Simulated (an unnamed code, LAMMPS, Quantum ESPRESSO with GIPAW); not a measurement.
# From local structure to NMR parameters in P6B6O24

The model is a borophosphate glass of 36 atoms, P6B6O24, relaxed by DFT.

```
P B O
1.0
     8.05979   -0.16119    0.26491
    -0.16119    7.64662   -0.17352
     0.26491   -0.17352    6.92584
P B O
6 6 24
Direct
  0.64231 0.75850 0.89290
  0.10110 0.90655 0.18785
  0.91343 0.23033 0.10655
  0.11402 0.58988 0.65756
  0.32313 0.44433 0.30712
  0.40267 0.95597 0.38113
  0.83256 0.06453 0.75791
  0.11063 0.55404 0.05166
  0.69550 0.12969 0.43297
  0.79283 0.58741 0.58101
  0.60500 0.65386 0.29688
  0.09956 0.95252 0.59014
  0.66849 0.70965 0.10669
  0.29774 0.93290 0.18883
  0.47229 0.79772 0.84926
  0.25864 0.56290 0.15409
  0.26600 0.53895 0.51839
  0.10424 0.78673 0.69311
  0.28151 0.00700 0.55161
  0.71668 0.59140 0.76558
  0.78550 0.89946 0.84938
  0.04391 0.07166 0.08390
  0.51354 0.48052 0.29282
  0.00316 0.07687 0.68829
  0.95533 0.51373 0.56479
  0.82168 0.20171 0.30737
  0.98989 0.41603 0.13161
  0.71096 0.10391 0.61753
  0.02728 0.90116 0.39514
  0.04680 0.74030 0.07358
  0.26080 0.26196 0.30026
  0.48483 0.78355 0.39802
  0.74214 0.63802 0.41522
  0.81202 0.20885 0.93011
  0.14314 0.50558 0.84750
  0.54429 0.09718 0.34203
```

Atoms are numbered through the whole cell, in this order.

```
atom  surroundings        further  mean bond (Å)  bridge angle (°)
  P1            Q3       next 3 B          1.562               142
  P2            Q4  next 2 B, 2 P          1.556               134
  P3            Q4  next 3 B, 1 P          1.559               143
  P4            Q4  next 3 B, 1 P          1.539               137
  P5            Q3  next 2 B, 1 P          1.554               135
  P6            Q4  next 3 B, 1 P          1.556               132
  B7          B[4]  next 2 B, 2 P          1.490               136
  B8          B[4]       next 4 P          1.480               137
  B9          B[3]  next 1 B, 2 P          1.381               142
 B10          B[3]  next 1 B, 2 P          1.383               134
 B11          B[4]  next 1 B, 3 P          1.478               143
 B12          B[4]  next 1 B, 3 P          1.480               133
```

Q: Estimate the NMR parameters of these atoms (PBE; GIPAW shieldings, PAW field gradients).

Shifts follow from reference lines fitted to measured solids with this functional and these files. 11B: δ = (94.1 − σ) / 0.982, zero at BF3·OEt2, fitted to 4 measured sites in BN, Ca(BH4)2, CaB2Si2O8 and Na2Al2B2O7, with a scatter of 0.19 ppm (standard error over the points kept); 31P: δ = (280.8 − σ) / 1.327, zero at 85 % H3PO4, fitted to 6 measured sites in AlPO4, BPO4, CaHPO4·2H2O, GaPO4, Li3PO4 and NH4H2PO4, with a scatter of 0.93 ppm (standard error over the points kept). Those crystals were relaxed in atoms and cell by the unnamed code on the PAW set used for this model (soft_1). The σ that goes into the lines is σ_iso plus the shape term of a spherical sample, 7.6 ppm here. NaBH4 (an ordered model of a disordered phase, 8 ppm off the line) was left out of the boron fit. Of the shifts, all of 31P (fitted from -29.55 to 10.8 ppm) lie beyond the fitted range, where the error can exceed the scatter.

σ_iso holds no macroscopic shape term. C_Q is for 11B.

```
atom  σ_iso (ppm)  span (ppm)  δ_iso (ppm)  C_Q (MHz)   η_Q
  P1        323.1       262.1        -37.6          -     -
  P2        322.6       112.0        -37.3          -     -
  P3        335.5       172.0        -46.9          -     -
  P4        328.2        55.9        -41.4          -     -
  P5        321.1       270.9        -36.1          -     -
  P6        316.9       115.4        -32.9          -     -
  B7         88.5        18.4         -2.0       0.92  0.91
  B8         90.2        10.6         -3.8      -0.77  0.14
  B9         80.8        50.9          5.8       1.97  0.73
 B10         77.1        47.6          9.6       2.39  0.46
 B11         91.2        15.4         -4.8       0.71  0.83
 B12         89.7        38.2         -3.2      -1.43  0.29
```

Higher coordination shields B: the mean shift drops by 11 ppm for each further neighbour. Planar BO3 has the far larger coupling (P_Q 2.3 against 1.0 MHz), which broadens its line and pulls it towards the narrow BO4 line, the more so the weaker the magnet. The mean 31P shift doesn't fall clearly at every step from Q3 to Q4 here (-2.8 ppm per bridge), as the usual order would have it; the next neighbours differ from site to site, which moves the shift too. A cell this small, quenched at 20 K/ps, samples local units but gives no reliable shares of them. Strain and the lack of motion tend to raise the couplings of tetrahedral and modifier sites above measured ones. The response used a single k-point, (¼, ¼, ¼). In tests on three oxide cells of about 25 atoms that left errors of 1 to 3.5 ppm on Si and Al, under 1 ppm on B, Li and H and 5 to 12 ppm on O (r.m.s., against a shifted 2×2×2 mesh); other nuclei were not tested. Spans missed by up to 10 ppm on Si and Al and by tens of ppm on O, so none are given for anions.

Measured cost of this study's runs, whether or not they are used above (PBE, BPO4, 36 atoms), on shared hosts:

| program | run | k-mesh | cutoff | hardware | wall time |
| --- | --- | --- | --- | --- | --- |
| unnamed code | SCF and fields at the nuclei | 2×2×2 | 420 eV | 4 threads of Arm Neoverse V1 | 15 s |

Each time is that of one step. Some steps read the files of earlier runs, which need not all be listed here.

[Logs are printed without paths, hosts, clocks, repeated set-up lines and the standing remarks that a program may print on its own settings, such as how far it seeks lower states.]

[Hosts, paths, dates, database ids (printed as entryN), source tags and the programs' standing remarks are cut or masked in the printed files.]

[Where a shifted k mesh is named, it is that of the shielding runs; field gradients and relaxations by the unnamed code can have run on the unshifted mesh.]

[This study's Quantum ESPRESSO runs used a patched development version (8.0dev).]
